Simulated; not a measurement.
# Pulling apart: O, between Co atomic chains, part 3 of 4

When does the contact break, and what does it conduct before?

DFT PBE, plane waves, PAW; relaxation of a junction, electrodes held but for their tips (the session's first sound run).

So far. Step 4 (Relaxing the junction, displacement 0.3 Å): The largest force component on a free atom ends at 0.026 eV/Å, under the limit of 0.07. The apex atoms end 3.52 Å apart, and their nearest bridge atoms lie at 1.76 Å (Co–O) and 1.76 Å (Co–O). Step 5 (Transmission, displacement 0.3 Å): The transmission at the computed energy nearest the Fermi level is 0.288 and 0.957 for spin up and down, with 1 spin-up and 4 spin-down channels open in the lead.

In doubt: warnings of the run leave room for a lower electronic state, so energies may not be the lowest and differences between runs may mislead.

**6. Relaxation of the scattering region, displacement 0.6 Å**

This step: DFT PBE, plane waves, PAW; relaxation of a junction, electrodes held but for their tips.

The electrodes are moved to a displacement of 0.6 Å, starting from the last relaxed geometry, with the added length put in thirds behind each tip atom and into one gap between the tips; the free atoms then relax.

The cell differs from the one that the last finished run ended in (c 27.598 → 27.898 Å).

Contents of input.yaml:

```yaml
crystal:
  lattice:
    - [7.0, 0.0, 0.0]
    - [0.0, 7.0, 0.0]
    - [0.0, 0.0, 27.898]
  atoms:
    - { symbol: Co, position: [0.5, 0.5, 0.0], spin: 2.04 }
    - { symbol: Co, position: [0.5, 0.5, 0.077066456], spin: 2.02 }
    - { symbol: Co, position: [0.5, 0.5, 0.154132913], spin: 2.07 }
    - { symbol: Co, position: [0.5, 0.5, 0.231199369], spin: 2.05 }
    - { symbol: Co, position: [0.5, 0.5, 0.316606682], spin: 2.09 }
    - { symbol: Co, position: [0.5, 0.5, 0.396574162], spin: 2.05 }
    - { symbol: O, position: [0.5, 0.5, 0.459695786], spin: 0.27 }
    - { symbol: Co, position: [0.5, 0.5, 0.526405155], spin: 2.05 }
    - { symbol: Co, position: [0.5, 0.5, 0.606353403], spin: 2.09 }
    - { symbol: Co, position: [0.5, 0.5, 0.691734174], spin: 2.05 }
    - { symbol: Co, position: [0.5, 0.5, 0.768800632], spin: 2.07 }
    - { symbol: Co, position: [0.5, 0.5, 0.845867087], spin: 2.02 }
    - { symbol: Co, position: [0.5, 0.5, 0.922933544], spin: 2.04 }
magnetization:
  spin_polarized: true
kpoints:
  mp_grid: { grid: [1, 1, 1] }
scf:
  occupations: { method: fermi_dirac, width: 0.1 }
hamiltonian:
  xc: pbe
relax:
  constraints: [{ sites: [0, 1, 2, 3, 9, 10, 11, 12] }]
  f_tol: 0.07
  max_steps: 30
basis:
  ecutwfc: "340 eV"
```

Command:

```bash
$ dft run input.yaml --threads 8 --pin off --max-ram 16384MiB --backend cpu --events-out ev --progress --plain --runs-dir out
```

Numbers of over 12 decimals in the logs are rounded to 6 here.

The log of the run:

```text
[...]
Crystal: 13 atoms, lattice volume = 1367.002 Å³
Basis set: ecut = 340 eV, 19543 PW (Γ), exchange–correlation on 90×90×360 points (8 copies of the dense FFT grid, shifted against one another)
Bands: 141, of which v1, the nominal top of the filled ones, is band 105 counted from 1 (104 counted from 0)
Symmetry: 8 space group operations
[...]
- { symbol: Co, position: [0.5, 0.5, 0.321027] }
    - { symbol: Co, position: [0.5, 0.5, 0.397960] }
    - { symbol: O, position: [0.5, 0.5, 0.461500] }
    - { symbol: Co, position: [0.5, 0.5, 0.525051] }
    - { symbol: Co, position: [0.5, 0.5, 0.601946] }
    - { symbol: Co, position: [0.5, 0.5, 0.691734] }
    - { symbol: Co, position: [0.5, 0.5, 0.768800632] }
    - { symbol: Co, position: [0.5, 0.5, 0.845867087] }
    - { symbol: Co, position: [0.5, 0.5, 0.922933544] }
[key lines of the parts left out:]
SCF converged after 6 iterations
Magnetization: 27.9450 μB (118.9725 up, 91.0275 down)
Free energy (F): -62043.764617 eV
Fermi energy:    -2.294800 eV
```

It took 20 s on 8 threads of Arm Neoverse V2, shared host; peak memory 1.3 GiB; 2.3 min of CPU time.

Relaxation path:

| step | energy less that of the first step (eV) | largest force component (eV/Å) |
| --- | --- | --- |
| 1 | 0.0000 | 0.9531 |
| 2 | -0.0413 | 0.7727 |
| 3 | -0.0934 | 0.4893 |
| 4 | -0.1001 | 0.0185 |
| 5 | -0.1001 | 0.0178 |

Forces are held to the 8 operations that the run works with; a distortion that breaks them can't arise in this run.

The atoms that moved most (Å):

| atom | dx | dy | dz | length |
| --- | --- | --- | --- | --- |
| Co5 | 0.000 | 0.000 | 0.123 | 0.123 |
| Co9 | 0.000 | 0.000 | -0.123 | 0.123 |
| O7 | 0.000 | 0.000 | 0.050 | 0.050 |
| Co6 | 0.000 | 0.000 | 0.039 | 0.039 |
| Co8 | 0.000 | 0.000 | -0.038 | 0.038 |

The largest force component on a free atom ends at 0.018 eV/Å, under the limit of 0.07. The apex atoms end 3.55 Å apart, and their nearest bridge atoms lie at 1.77 Å (Co–O) and 1.77 Å (Co–O).

**7. The open system, displacement 0.6 Å**

This step: DFT PBE, plane waves, PAW; transmission of a junction between electrodes.

The transmission is computed for this geometry in the same way.

Contents of input.yaml:

```yaml
crystal:
  lattice:
    - [7.0, 0.0, 0.0]
    - [0.0, 7.0, 0.0]
    - [0.0, 0.0, 27.898]
  atoms:
    - { symbol: Co, position: [0.5, 0.5, 0.0], spin: 2.04 }
    - { symbol: Co, position: [0.5, 0.5, 0.077066456], spin: 2.02 }
    - { symbol: Co, position: [0.5, 0.5, 0.154132913], spin: 2.07 }
    - { symbol: Co, position: [0.5, 0.5, 0.231199369], spin: 2.05 }
    - { symbol: Co, position: [0.5, 0.5, 0.3210273653], spin: 2.11 }
    - { symbol: Co, position: [0.5, 0.5, 0.3979599582], spin: 2.07 }
    - { symbol: O, position: [0.5, 0.5, 0.4615002664], spin: 0.28 }
    - { symbol: Co, position: [0.5, 0.5, 0.5250505168], spin: 2.07 }
    - { symbol: Co, position: [0.5, 0.5, 0.6019456769], spin: 2.11 }
    - { symbol: Co, position: [0.5, 0.5, 0.691734174], spin: 2.05 }
    - { symbol: Co, position: [0.5, 0.5, 0.768800632], spin: 2.07 }
    - { symbol: Co, position: [0.5, 0.5, 0.845867087], spin: 2.02 }
    - { symbol: Co, position: [0.5, 0.5, 0.922933544], spin: 2.04 }
magnetization:
  spin_polarized: true
kpoints:
  mp_grid: { grid: [1, 1, 4] }
scf:
  occupations: { method: fermi_dirac, width: 0.05 }
hamiltonian:
  xc: pbe
output:
  transmission:
    leads: [[12, 0]]
    e_range: [-0.5, 0.5]
    de: 0.05
    kmesh: [1, 1]
    reduced_basis: true
  write_potential: true
  write_density: true
  volumetric_format: npy
basis:
  ecutwfc: "340 eV"
```

The log of the run:

```text
[...]
Crystal: 13 atoms, lattice volume = 1367.002 Å³
Basis set: ecut = 340 eV, 19543 PW (Γ)
Bands: 141, of which v1, the nominal top of the filled ones, is band 105 counted from 1 (104 counted from 0)
Symmetry: 8 space group operations
[...]
k-points: 3 of 4 (time reversal used)
[...]
k-point 2 ↓: bands = [... 101 lower, -1.6614, -1.6528, -1.6300, -1.6255, -1.6243, -1.6179, -1.6130, -1.5598, ... 32 higher]
--- Transmission ---
  basis      : 349 plane waves across, 32 finite elements along
  points     : 1, standing for a mesh of 1 x 1
[...]
channels       : 1.000000e0 up, 4.000000e0 down
[...]
junction   : crystal 0 to crystal 0, -0.38 to 25.37 Å
    transmission   : 2.648501e-1 up, 5.178939e-1 down
[...]
[key lines of the parts left out:]
SCF converged after 3 iterations
Magnetization: 27.9529 μB (118.9764 up, 91.0236 down)
Free energy (F): -62043.617427 eV
Fermi energy:    -2.282685 eV
```

Elapsed: 9.4 min, on 8 threads; peak memory 3.7 GiB; 70 min of CPU time.

The transmission at the computed energy nearest the Fermi level is 0.265 and 0.518 for spin up and down, with 1 spin-up and 4 spin-down channels open in the lead. The lead's Hamiltonian steps by 45.3 meV, which the program calls too much for a lead.

**8. Relaxation of the scattering region, displacement 0.9 Å**

This step: DFT PBE, plane waves, PAW; relaxation of a junction, electrodes held but for their tips.

The electrodes are moved to a displacement of 0.9 Å, starting from the last relaxed geometry, with the added length put in thirds behind each tip atom and into one gap between the tips; the free atoms then relax.

The cell differs from the one that the last finished run ended in (c 27.898 → 28.198 Å).

Contents of input.yaml:

```yaml
crystal:
  lattice:
    - [7.0, 0.0, 0.0]
    - [0.0, 7.0, 0.0]
    - [0.0, 0.0, 28.198]
  atoms:
    - { symbol: Co, position: [0.5, 0.5, 0.0], spin: 2.04 }
    - { symbol: Co, position: [0.5, 0.5, 0.076246542], spin: 2.02 }
    - { symbol: Co, position: [0.5, 0.5, 0.152493085], spin: 2.07 }
    - { symbol: Co, position: [0.5, 0.5, 0.228739627], spin: 2.06 }
    - { symbol: Co, position: [0.5, 0.5, 0.317611938], spin: 2.11 }
    - { symbol: Co, position: [0.5, 0.5, 0.397272392], spin: 2.07 }
    - { symbol: O, position: [0.5, 0.5, 0.460136692], spin: 0.28 }
    - { symbol: Co, position: [0.5, 0.5, 0.526557178], spin: 2.07 }
    - { symbol: Co, position: [0.5, 0.5, 0.606180598], spin: 2.11 }
    - { symbol: Co, position: [0.5, 0.5, 0.69501383], spin: 2.06 }
    - { symbol: Co, position: [0.5, 0.5, 0.771260374], spin: 2.07 }
    - { symbol: Co, position: [0.5, 0.5, 0.847506915], spin: 2.02 }
    - { symbol: Co, position: [0.5, 0.5, 0.923753458], spin: 2.04 }
magnetization:
  spin_polarized: true
kpoints:
  mp_grid: { grid: [1, 1, 1] }
scf:
  occupations: { method: fermi_dirac, width: 0.1 }
hamiltonian:
  xc: pbe
relax:
  constraints: [{ sites: [0, 1, 2, 3, 9, 10, 11, 12] }]
  f_tol: 0.07
  max_steps: 30
basis:
  ecutwfc: "340 eV"
```

The log of the run:

```text
[...]
Crystal: 13 atoms, lattice volume = 1381.702 Å³
Basis set: ecut = 340 eV, 19729 PW (Γ), exchange–correlation on 90×90×360 points (8 copies of the dense FFT grid, shifted against one another)
Bands: 142, of which v1, the nominal top of the filled ones, is band 105 counted from 1 (104 counted from 0)
Symmetry: 8 space group operations
[...]
- { symbol: Co, position: [0.5, 0.5, 0.321317] }
    - { symbol: Co, position: [0.5, 0.5, 0.398780] }
    - { symbol: O, position: [0.5, 0.5, 0.461815] }
    - { symbol: Co, position: [0.5, 0.5, 0.524857] }
    - { symbol: Co, position: [0.5, 0.5, 0.602341] }
    - { symbol: Co, position: [0.5, 0.5, 0.695014] }
    - { symbol: Co, position: [0.5, 0.5, 0.771260374] }
    - { symbol: Co, position: [0.5, 0.5, 0.847506915] }
    - { symbol: Co, position: [0.5, 0.5, 0.923753458] }
[key lines of the parts left out:]
SCF converged after 8 iterations
Magnetization: 27.9637 μB (118.9818 up, 91.0182 down)
Free energy (F): -62043.501451 eV
Fermi energy:    -2.297919 eV
```

The job ended after 22 s (8 threads; peak memory 1.3 GiB).

Step by step:

| step | energy less that of the first step (eV) | largest force component (eV/Å) |
| --- | --- | --- |
| 1 | 0.0000 | 0.8709 |
| 2 | -0.0419 | 0.7258 |
| 3 | -0.0811 | 0.3895 |
| 4 | -0.0858 | 0.0030 |
| 5 | -0.0858 | 0.0032 |

Forces are held to the 8 operations that the run works with; a distortion that breaks them can't arise in this run.

The atoms that moved most (Å):

| atom | dx | dy | dz | length |
| --- | --- | --- | --- | --- |
| Co9 | 0.000 | 0.000 | -0.108 | 0.108 |
| Co5 | 0.000 | 0.000 | 0.104 | 0.104 |
| Co8 | 0.000 | 0.000 | -0.048 | 0.048 |
| O7 | 0.000 | 0.000 | 0.047 | 0.047 |
| Co6 | 0.000 | 0.000 | 0.043 | 0.043 |

The largest force component on a free atom ends at 0.003 eV/Å, under the limit of 0.07. The apex atoms end 3.56 Å apart, and their nearest bridge atoms lie at 1.78 Å (Co–O) and 1.78 Å (Co–O).

**9. Transmission, displacement 0.9 Å**

This step: DFT PBE, plane waves, PAW; transmission of a junction between electrodes.

The transmission is computed for this geometry in the same way.

Contents of input.yaml:

```yaml
crystal:
  lattice:
    - [7.0, 0.0, 0.0]
    - [0.0, 7.0, 0.0]
    - [0.0, 0.0, 28.198]
  atoms:
    - { symbol: Co, position: [0.5, 0.5, 0.0], spin: 2.04 }
    - { symbol: Co, position: [0.5, 0.5, 0.076246542], spin: 2.02 }
    - { symbol: Co, position: [0.5, 0.5, 0.152493085], spin: 2.07 }
    - { symbol: Co, position: [0.5, 0.5, 0.228739627], spin: 2.06 }
    - { symbol: Co, position: [0.5, 0.5, 0.3213166665], spin: 2.13 }
    - { symbol: Co, position: [0.5, 0.5, 0.3987798642], spin: 2.08 }
    - { symbol: O, position: [0.5, 0.5, 0.4618153464], spin: 0.28 }
    - { symbol: Co, position: [0.5, 0.5, 0.5248573876], spin: 2.08 }
    - { symbol: Co, position: [0.5, 0.5, 0.602341156], spin: 2.13 }
    - { symbol: Co, position: [0.5, 0.5, 0.69501383], spin: 2.06 }
    - { symbol: Co, position: [0.5, 0.5, 0.771260374], spin: 2.07 }
    - { symbol: Co, position: [0.5, 0.5, 0.847506915], spin: 2.02 }
    - { symbol: Co, position: [0.5, 0.5, 0.923753458], spin: 2.04 }
magnetization:
  spin_polarized: true
kpoints:
  mp_grid: { grid: [1, 1, 4] }
scf:
  occupations: { method: fermi_dirac, width: 0.05 }
hamiltonian:
  xc: pbe
output:
  transmission:
    leads: [[12, 0]]
    e_range: [-0.5, 0.5]
    de: 0.05
    kmesh: [1, 1]
    reduced_basis: true
  write_potential: true
  write_density: true
  volumetric_format: npy
basis:
  ecutwfc: "340 eV"
```

The log of the run:

```text
[...]
Crystal: 13 atoms, lattice volume = 1381.702 Å³
Basis set: ecut = 340 eV, 19729 PW (Γ)
Bands: 142, of which v1, the nominal top of the filled ones, is band 105 counted from 1 (104 counted from 0)
Symmetry: 8 space group operations
[...]
k-points: 3 of 4 (time reversal used)
[...]
k-point 2 ↓: bands = [... 101 lower, -1.6897, -1.6773, -1.6699, -1.6470, -1.6467, -1.6181, -1.6167, -1.5723, ... 33 higher]
--- Transmission ---
  basis      : 349 plane waves across, 32 finite elements along
  points     : 1, standing for a mesh of 1 x 1
[...]
channels       : 1.000000e0 up, 4.000000e0 down
[...]
junction   : crystal 0 to crystal 0, -0.38 to 25.67 Å
    transmission   : 2.370607e-1 up, 3.295837e-1 down
[...]
[key lines of the parts left out:]
SCF converged after 3 iterations
Magnetization: 27.9769 μB (118.9885 up, 91.0115 down)
Free energy (F): -62043.492269 eV
Fermi energy:    -2.296114 eV
```

Run time: 8.8 min. Hardware: 8 threads; peak memory 3.8 GiB; 66 min of CPU time.

The transmission at the computed energy nearest the Fermi level is 0.237 and 0.330 for spin up and down, with 1 spin-up and 4 spin-down channels open in the lead. The lead's Hamiltonian steps by 44.8 meV, which the program calls too much for a lead.

**10. Relaxation of the scattering region, displacement 1.2 Å**

This step: DFT PBE, plane waves, PAW; relaxation of a junction, electrodes held but for their tips.

The electrodes are moved to a displacement of 1.2 Å, starting from the last relaxed geometry, with the added length put in thirds behind each tip atom and into one gap between the tips; the free atoms then relax.

The cell differs from the one that the last finished run ended in (c 28.198 → 28.498 Å).

Contents of input.yaml:

```yaml
crystal:
  lattice:
    - [7.0, 0.0, 0.0]
    - [0.0, 7.0, 0.0]
    - [0.0, 0.0, 28.498]
  atoms:
    - { symbol: Co, position: [0.5, 0.5, 0.0], spin: 2.04 }
    - { symbol: Co, position: [0.5, 0.5, 0.07544389], spin: 2.01 }
    - { symbol: Co, position: [0.5, 0.5, 0.150887782], spin: 2.07 }
    - { symbol: Co, position: [0.5, 0.5, 0.226331672], spin: 2.07 }
    - { symbol: Co, position: [0.5, 0.5, 0.317934148], spin: 2.13 }
    - { symbol: Co, position: [0.5, 0.5, 0.398090905], spin: 2.08 }
    - { symbol: O, position: [0.5, 0.5, 0.460462809], spin: 0.28 }
    - { symbol: Co, position: [0.5, 0.5, 0.526350222], spin: 2.08 }
    - { symbol: Co, position: [0.5, 0.5, 0.606527332], spin: 2.13 }
    - { symbol: Co, position: [0.5, 0.5, 0.698224436], spin: 2.07 }
    - { symbol: Co, position: [0.5, 0.5, 0.773668329], spin: 2.07 }
    - { symbol: Co, position: [0.5, 0.5, 0.849112218], spin: 2.01 }
    - { symbol: Co, position: [0.5, 0.5, 0.92455611], spin: 2.04 }
magnetization:
  spin_polarized: true
kpoints:
  mp_grid: { grid: [1, 1, 1] }
scf:
  occupations: { method: fermi_dirac, width: 0.1 }
hamiltonian:
  xc: pbe
relax:
  constraints: [{ sites: [0, 1, 2, 3, 9, 10, 11, 12] }]
  f_tol: 0.07
  max_steps: 30
basis:
  ecutwfc: "340 eV"
```

The log of the run:

```text
[...]
Crystal: 13 atoms, lattice volume = 1396.402 Å³
Basis set: ecut = 340 eV, 19897 PW (Γ), exchange–correlation on 90×90×360 points (8 copies of the dense FFT grid, shifted against one another)
Bands: 142, of which v1, the nominal top of the filled ones, is band 105 counted from 1 (104 counted from 0)
Symmetry: 8 space group operations
[...]
- { symbol: Co, position: [0.500000, 0.500000, 0.399262] }
    - { symbol: O, position: [0.500000, 0.500000, 0.461755] }
    - { symbol: Co, position: [0.500000, 0.500000, 0.524273] }
    - { symbol: Co, position: [0.500000, 0.500000, 0.600678] }
    - { symbol: Co, position: [0.500000, 0.500000, 0.698224] }
    - { symbol: Co, position: [0.500000, 0.500000, 0.773668] }
    - { symbol: Co, position: [0.500000, 0.500000, 0.849112218] }
    - { symbol: Co, position: [0.500000, 0.500000, 0.924556] }
[key lines of the parts left out:]
SCF converged after 10 iterations
Magnetization: 27.9727 μB (118.9863 up, 91.0137 down)
Free energy (F): -62043.315274 eV
Fermi energy:    -2.309919 eV
```

Elapsed: 26 s, on 8 threads; peak memory 1.3 GiB; 3.1 min of CPU time.

The largest force component on a free atom ends at 0.009 eV/Å, under the limit of 0.07. The apex atoms end 3.56 Å apart, and their nearest bridge atoms lie at 1.78 Å (Co–O) and 1.78 Å (Co–O).

**11. Transmission between the leads, displacement 1.2 Å**

This step: DFT PBE, plane waves, PAW; transmission of a junction between electrodes.

The transmission is computed for this geometry in the same way.

Contents of input.yaml:

```yaml
crystal:
  lattice:
    - [7.0, 0.0, 0.0]
    - [0.0, 7.0, 0.0]
    - [0.0, 0.0, 28.498]
  atoms:
    - { symbol: Co, position: [0.5, 0.5, 0.0], spin: 2.04 }
    - { symbol: Co, position: [0.5, 0.5, 0.07544389], spin: 2.01 }
    - { symbol: Co, position: [0.5, 0.5, 0.150887782], spin: 2.07 }
    - { symbol: Co, position: [0.5, 0.5, 0.226331672], spin: 2.07 }
    - { symbol: Co, position: [0.5, 0.5, 0.3228313986], spin: 2.13 }
    - { symbol: Co, position: [0.5, 0.5, 0.3992620805], spin: 2.09 }
    - { symbol: O, position: [0.5, 0.5, 0.4617548306], spin: 0.28 }
    - { symbol: Co, position: [0.5, 0.5, 0.5242728797], spin: 2.09 }
    - { symbol: Co, position: [0.5, 0.5, 0.6006777141], spin: 2.13 }
    - { symbol: Co, position: [0.5, 0.5, 0.698224436], spin: 2.07 }
    - { symbol: Co, position: [0.5, 0.5, 0.773668329], spin: 2.07 }
    - { symbol: Co, position: [0.5, 0.5, 0.849112218], spin: 2.01 }
    - { symbol: Co, position: [0.5, 0.5, 0.92455611], spin: 2.04 }
magnetization:
  spin_polarized: true
kpoints:
  mp_grid: { grid: [1, 1, 4] }
scf:
  occupations: { method: fermi_dirac, width: 0.05 }
hamiltonian:
  xc: pbe
output:
  transmission:
    leads: [[12, 0]]
    e_range: [-0.5, 0.5]
    de: 0.05
    kmesh: [1, 1]
    reduced_basis: true
  write_potential: true
  write_density: true
  volumetric_format: npy
basis:
  ecutwfc: "340 eV"
```

The log of the run:

```text
[...]
Crystal: 13 atoms, lattice volume = 1396.402 Å³
Basis set: ecut = 340 eV, 19897 PW (Γ)
Bands: 142, of which v1, the nominal top of the filled ones, is band 105 counted from 1 (104 counted from 0)
Symmetry: 8 space group operations
[...]
k-points: 3 of 4 (time reversal used)
[...]
k-point 2 ↓: bands = [... 101 lower, -1.7423, -1.6949, -1.6894, -1.6714, -1.6688, -1.6448, -1.6423, -1.5837, ... 33 higher]
--- Transmission ---
  basis      : 349 plane waves across, 33 finite elements along
  points     : 1, standing for a mesh of 1 x 1
[...]
channels       : 1.000000e0 up, 4.000000e0 down
[...]
junction   : crystal 0 to crystal 0, -0.38 to 25.97 Å
    transmission   : 1.962786e-1 up, 1.328329e-1 down
[...]
[key lines of the parts left out:]
SCF converged after 3 iterations
Magnetization: 27.9893 μB (118.9946 up, 91.0054 down)
Free energy (F): -62043.340709 eV
Fermi energy:    -2.307007 eV
```

Wall time 10 min (8 threads); peak memory 3.7 GiB.

Table of transmission by energy, zero at the Fermi level:

| energy (eV) | spin up | spin down |
| --- | --- | --- |
| -0.500 | 0.270 | 0.325 |
| -0.450 | 0.255 | 0.827 |
| -0.400 | 0.242 | 0.306 |
| -0.350 | 0.232 | 0.130 |
| -0.300 | 0.224 | 0.107 |
| -0.250 | 0.217 | 0.103 |
| -0.200 | 0.211 | 0.104 |
| -0.150 | 0.206 | 0.108 |
| -0.100 | 0.202 | 0.113 |
| -0.050 | 0.199 | 0.122 |
| 0.000 | 0.196 | 0.133 |
| 0.050 | 0.194 | 0.149 |
| 0.100 | 0.192 | 0.172 |
| 0.150 | 0.190 | 0.209 |
| 0.200 | 0.189 | 0.269 |
| 0.250 | 0.188 | 0.377 |
| 0.300 | 0.187 | 0.592 |
| 0.350 | 0.186 | 1.06 |
| 0.400 | 0.185 | 1.92 |
| 0.450 | 0.185 | 2.41 |
| 0.500 | 0.184 | 2.22 |

The transmission at the computed energy nearest the Fermi level is 0.196 and 0.133 for spin up and down, with 1 spin-up and 4 spin-down channels open in the lead. The lead's Hamiltonian steps by 47.6 meV, which the program calls too much for a lead.

[end of part 3 of 4]

[Logs are printed without paths, hosts, clocks, repeated set-up lines and the standing remarks that a program may print on its own settings, such as how far it seeks lower states.]

[Hosts, paths, dates, database ids (printed as entryN), source tags and the programs' standing remarks are cut or masked in the printed files.]
